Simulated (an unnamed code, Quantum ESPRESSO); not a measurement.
# Quantum ESPRESSO and the unnamed code on the carriers of NaMgI3 (invented, perovskite type), part 2 of 5

How far can the band-edge numbers of NaMgI3 (invented, perovskite type) be trusted? Compute them twice, with different programs.

Quantum ESPRESSO 7.5 and the unnamed code; DFT PBE, scalar-relativistic, plane waves, GBRV ultrasoft pseudopotentials (the session's first sound run).

So far. Step 2 (Ground state, Quantum ESPRESSO): At this level the gap is 1.18 eV on the k-mesh of the self-consistent run, which can miss the band edges.

## Step 3: Bands over the whole zone, Quantum ESPRESSO

Transport needs the bands over the whole zone. They are solved at fixed density on 10×10×10 points, with empty bands.

nscf.in reads:

```
&control
  verbosity = 'high'
   calculation = 'nscf'
   prefix = 'x'
   outdir = './tmp'
   pseudo_dir = './pseudo'
/
&system
  nbnd = 31
   ibrav = 0
   nat = 5
   ntyp = 3
   ecutwfc = 45.0
   ecutrho = 270.0
   occupations = 'fixed'
/
&electrons
  diago_full_acc = .true.
  diago_thr_init = 1.0d-9
   conv_thr = 1.0d-12
   mixing_beta = 0.7
   electron_maxstep = 100
/
ATOMIC_SPECIES
 Na     22.9898  Na.upf
 Mg     24.3050  Mg.upf
 I     126.9045  I.upf
CELL_PARAMETERS angstrom
     5.815176115    0.000000000    0.000000000
     0.000000000    5.815176115    0.000000000
     0.000000000    0.000000000    5.815176115
ATOMIC_POSITIONS crystal
 Na     0.000000000   0.000000000   0.000000000
 Mg     0.500000000   0.500000000   0.500000000
 I      0.500000000   0.500000000   0.000000000
 I      0.500000000   0.000000000   0.500000000
 I      0.000000000   0.500000000   0.500000000
K_POINTS automatic
 10 10 10 0 0 0
```

Command:

```console
$ OMP_NUM_THREADS=1 mpirun -n 4 pw.x -nk 4 -in nscf.in > nscf.out
```

Log:

```text
[banner, memory and clock lines left out]
Program PWSCF v.7.5

     Atomic positions and unit cell read from directory:
     ./tmp/x.save/

     Message from routine setup:
     using ibrav=0 with symmetry is DISCOURAGED, use correct ibrav instead

     G-vector sticks info

     bravais-lattice index     =            0
     lattice parameter (alat)  =      10.9891  a.u.
     unit-cell volume          =    1327.0437 (a.u.)^3
     number of atoms/cell      =            5
     number of atomic types    =            3
     number of electrons       =        40.00
     number of Kohn-Sham states=           31
     kinetic-energy cutoff     =      45.0000  Ry
     charge density cutoff     =     270.0000  Ry
     Exchange-correlation= SLA  PW   PBE  PBE
                           (   1   4   3   4   0   0   0)

     celldm(1)=  10.989090  celldm(2)=   0.000000  celldm(3)=   0.000000
     celldm(4)=   0.000000  celldm(5)=   0.000000  celldm(6)=   0.000000

     crystal axes: (cart. coord. in units of alat)
               a(1) = (   1.000000   0.000000   0.000000 )
               a(2) = (   0.000000   1.000000   0.000000 )
               a(3) = (   0.000000   0.000000   1.000000 )

     reciprocal axes: (cart. coord. in units 2 pi/alat)
               b(1) = (  1.000000  0.000000  0.000000 )
               b(2) = (  0.000000  1.000000  0.000000 )
               b(3) = (  0.000000  0.000000  1.000000 )

     PseudoPot. # 1 for Na read from file:
     ./pseudo/Na.upf
     Pseudo is Ultrasoft, Zval =  9.0
     Using radial grid of  819 points,  5 beta functions with:
                l(1) =   0
                l(2) =   0
                l(3) =   1
                l(4) =   1
                l(5) =   2
     Q(r) pseudized with  8 coefficients,  rinner =    1.250   1.250   1.250
                                                       1.250   1.250

     PseudoPot. # 2 for Mg read from file:
     ./pseudo/Mg.upf
     Pseudo is Ultrasoft, Zval = 10.0
     Using radial grid of  821 points,  7 beta functions with:
                l(1) =   0
                l(2) =   0
                l(3) =   0
                l(4) =   1
                l(5) =   1
                l(6) =   2
                l(7) =   2
     Q(r) pseudized with  8 coefficients,  rinner =    1.200   1.200   1.200
                                                       1.200   1.200

     PseudoPot. # 3 for I  read from file:
     ./pseudo/I.upf
     Pseudo is Ultrasoft + core correction, Zval =  7.0
     Using radial grid of  893 points,  6 beta functions with:
                l(1) =   0
                l(2) =   0
                l(3) =   1
                l(4) =   1
                l(5) =   2
                l(6) =   2
     Q(r) pseudized with  8 coefficients,  rinner =    1.500   1.500   1.500
                                                       1.500   1.500

     atomic species   valence    mass     pseudopotential
     Na                9.00    22.98980     Na( 1.00)
     Mg               10.00    24.30500     Mg( 1.00)
     I                 7.00   126.90450     I ( 1.00)

     48 Sym. Ops., with inversion, found

   Cartesian axes

     site n.     atom                  positions (alat units)
         1        Na     tau(   1) = (   0.0000000   0.0000000   0.0000000  )
         2        Mg     tau(   2) = (   0.5000000   0.5000000   0.5000000  )
         3        I      tau(   3) = (   0.5000000   0.5000000   0.0000000  )
         4        I      tau(   4) = (   0.5000000   0.0000000   0.5000000  )
         5        I      tau(   5) = (   0.0000000   0.5000000   0.5000000  )

   Crystallographic axes

     site n.     atom                  positions (cryst. coord.)
         1        Na     tau(   1) = (  0.0000000  0.0000000  0.0000000  )
         2        Mg     tau(   2) = (  0.5000000  0.5000000  0.5000000  )
         3        I      tau(   3) = (  0.5000000  0.5000000  0.0000000  )
         4        I      tau(   4) = (  0.5000000  0.0000000  0.5000000  )
         5        I      tau(   5) = (  0.0000000  0.5000000  0.5000000  )

     number of k points=    56
                       cart. coord. in units 2pi/alat
        k(    1) = (   0.0000000   0.0000000   0.0000000), wk =   0.0020000
        k(    2) = (   0.0000000   0.0000000   0.1000000), wk =   0.0120000
        k(    3) = (   0.0000000   0.0000000   0.2000000), wk =   0.0120000
        k(    4) = (   0.0000000   0.0000000   0.3000000), wk =   0.0120000
        k(    5) = (   0.0000000   0.0000000   0.4000000), wk =   0.0120000
        k(    6) = (   0.0000000   0.0000000  -0.5000000), wk =   0.0060000
        [...]

                       cryst. coord.
        k(    1) = (   0.0000000   0.0000000   0.0000000), wk =   0.0020000
        k(    2) = (   0.0000000   0.0000000   0.1000000), wk =   0.0120000
        k(    3) = (   0.0000000   0.0000000   0.2000000), wk =   0.0120000
        k(    4) = (   0.0000000   0.0000000   0.3000000), wk =   0.0120000
        k(    5) = (   0.0000000   0.0000000   0.4000000), wk =   0.0120000
        k(    6) = (   0.0000000   0.0000000  -0.5000000), wk =   0.0060000
        [...]

     Dense  grid:    99561 G-vectors     FFT dimensions: (  60,  60,  60)

     Smooth grid:    54339 G-vectors     FFT dimensions: (  48,  48,  48)

     Check: negative core charge=   -0.000002

     The potential is recalculated from file :
     ./tmp/x.save/charge-density

     Starting wfcs are   22 randomized atomic wfcs +    9 random wfcs

     Band Structure Calculation
     Davidson diagonalization with overlap

     Computing kpt #:     1  of    14 on this pool

     Computing kpt #:     2  of    14 on this pool

     Computing kpt #:     3  of    14 on this pool

     Computing kpt #:     4  of    14 on this pool

     Computing kpt #:     5  of    14 on this pool

     Computing kpt #:     6  of    14 on this pool

     Computing kpt #:     7  of    14 on this pool

     Computing kpt #:     8  of    14 on this pool

     Computing kpt #:     9  of    14 on this pool

     Computing kpt #:    10  of    14 on this pool

     Computing kpt #:    11  of    14 on this pool

     Computing kpt #:    12  of    14 on this pool

     Computing kpt #:    13  of    14 on this pool

     Computing kpt #:    14  of    14 on this pool

     ethr =  1.00E-09,  avg # of iterations = 59.2

     End of band structure calculation

          k = 0.0000 0.0000 0.0000 (  6763 PWs)   bands (ev):

   -73.7862 -50.4372 -40.5476 -40.5476 -40.5476 -22.3356 -22.3356 -22.3356
    -9.7858  -8.9661  -8.9661  -0.9235  -0.9235  -0.9235   1.3506   1.3506
     1.3506   1.6530   1.6530   1.6530   3.3684   4.6017   7.5815   7.5815
     7.5815   7.8171   7.8171   9.8875   9.8875   9.8875  11.5245

          k = 0.0000 0.0000 0.1000 (  6787 PWs)   bands (ev):

   -73.7862 -50.4372 -40.5476 -40.5476 -40.5476 -22.3356 -22.3356 -22.3356
    -9.7699  -8.9850  -8.9655  -0.9096  -0.9023  -0.9023   1.3230   1.3230
     1.3280   1.4911   1.6258   1.6258   3.5423   4.7382   7.6095   7.6886
     7.6886   7.8022   7.9383   9.7661   9.7909   9.7909  11.2704

          k = 0.0000 0.0000 0.2000 (  6791 PWs)   bands (ev):

   -73.7862 -50.4372 -40.5476 -40.5476 -40.5476 -22.3356 -22.3356 -22.3356
    -9.7239  -9.0385  -8.9639  -0.8657  -0.8430  -0.8430   1.1413   1.2254
     1.2254   1.2707   1.5806   1.5806   3.9563   5.1021   7.6880   7.6890
     7.9611   7.9611   8.2851   9.5993   9.6475   9.6475  10.5134

          k = 0.0000 0.0000 0.3000 (  6760 PWs)   bands (ev):

   -73.7862 -50.4372 -40.5476 -40.5476 -40.5476 -22.3356 -22.3356 -22.3356
    -9.6549  -9.1170  -8.9619  -0.7905  -0.7603  -0.7603   0.7720   1.0697
     1.0697   1.2027   1.5577   1.5577   4.4993   5.5803   7.3604   7.8030
     8.2438   8.2438   8.8048   9.3772   9.7010   9.7010   9.8793

     [... levels at further points cut ...]
          k =-0.5000-0.5000-0.5000 (  6776 PWs)   bands (ev):

   -73.7862 -50.4372 -40.5476 -40.5476 -40.5476 -22.3356 -22.3356 -22.3356
    -9.2202  -9.2202  -9.2202  -2.6470  -0.2186  -0.2186  -0.2186   1.1781
     1.1781   2.1895   2.1895   2.1895   4.8052   6.6173   6.6173   6.6173
     9.4563   9.5487   9.5487   9.5487   9.9252   9.9252   9.9252

     highest occupied, lowest unoccupied level (ev):     2.1895    3.3684

     XML data file, pseudopotentials, collected wavefunctions
```

Hardware: 4 MPI ranks of Intel Xeon Platinum 8488C (Sapphire Rapids), shared host.

This step gave:

| Property | Result |
| --- | --- |
| gap on the band mesh | 1.179 eV |

(Continued in part 3 of 5.)

[Launcher and loader lines and one remark on files are left out of these logs.]

[Logs are printed without paths, hosts, clocks, repeated set-up lines and the standing remarks that a program may print on its own settings, such as how far it seeks lower states.]

[Hosts, paths, dates, database ids (printed as entryN), source tags and the programs' standing remarks are cut or masked in the printed files.]
